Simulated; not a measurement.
Entries from a set of simulations; values are calculated unless marked as measured.

```xyz
3
Lattice="4.136 0.000 0.000 -2.068 3.582 0.000 0.000 0.000 29.200" Properties=species:S:1:pos:R:3 subject="Lattice dynamics of SnCl2 monolayer (1T)" method="DFT LDA, scalar-relativistic, plane waves, PAW" program="unnamed code" settings_of_one_run="cutoff 420 eV, 9×9×1 k-mesh, 3×3×1 q-mesh, fixed occupations" cost="2 runs, 3.2 min in all on 8 threads of Intel Xeon 6975P-C (Granite Rapids), shared host (the runs of this entry)" notes="Values taken over the cell’s volume include its vacuum. The program’s warnings: phonon interpolation lacks quadrupole term, symmetry narrowed by fft grid and vibrations at or below zero. In a sheet or slab the interpolated bending branch near Γ is rough, since the rotational sum rule isn’t imposed. Spin-orbit coupling is left out, which can matter for the heavy elements here. The starting cell was built on a prototype and not taken from a measurement. These are harmonic frequencies at zero temperature: anharmonic shifts, linewidths and thermal expansion are left out." space_group_within_0p01_a="P-3m1" area_per_atom="4.94 Å²" gap_on_the_k_mesh="2.10 eV" highest_optical_mode_at_the_zone_centre_no_lo_to_term="212 cm⁻¹" lowest_optical_zone_centre_mode="70.9 cm⁻¹" largest_born_charge_third_of_the_trace="2.97 e" lowest_mode_on_the_q_mesh_acoustic_modes_at_gamma_apart="-74.3 cm⁻¹" highest_frequency_on_the_path_or_at_a_solved_wavevector="212 cm⁻¹" imaginary_modes_on_the_3x3x1_q_mesh="yes"
Sn    0.000    0.000   10.000
Cl    0.000    2.388   11.488
Cl    2.068    1.194    8.512
```

[Logs are printed without paths, hosts, clocks, repeated set-up lines and the standing remarks that a program may print on its own settings, such as how far it seeks lower states.]

[Hosts, paths, dates, database ids (printed as entryN), source tags and the programs' standing remarks are cut or masked in the printed files.]
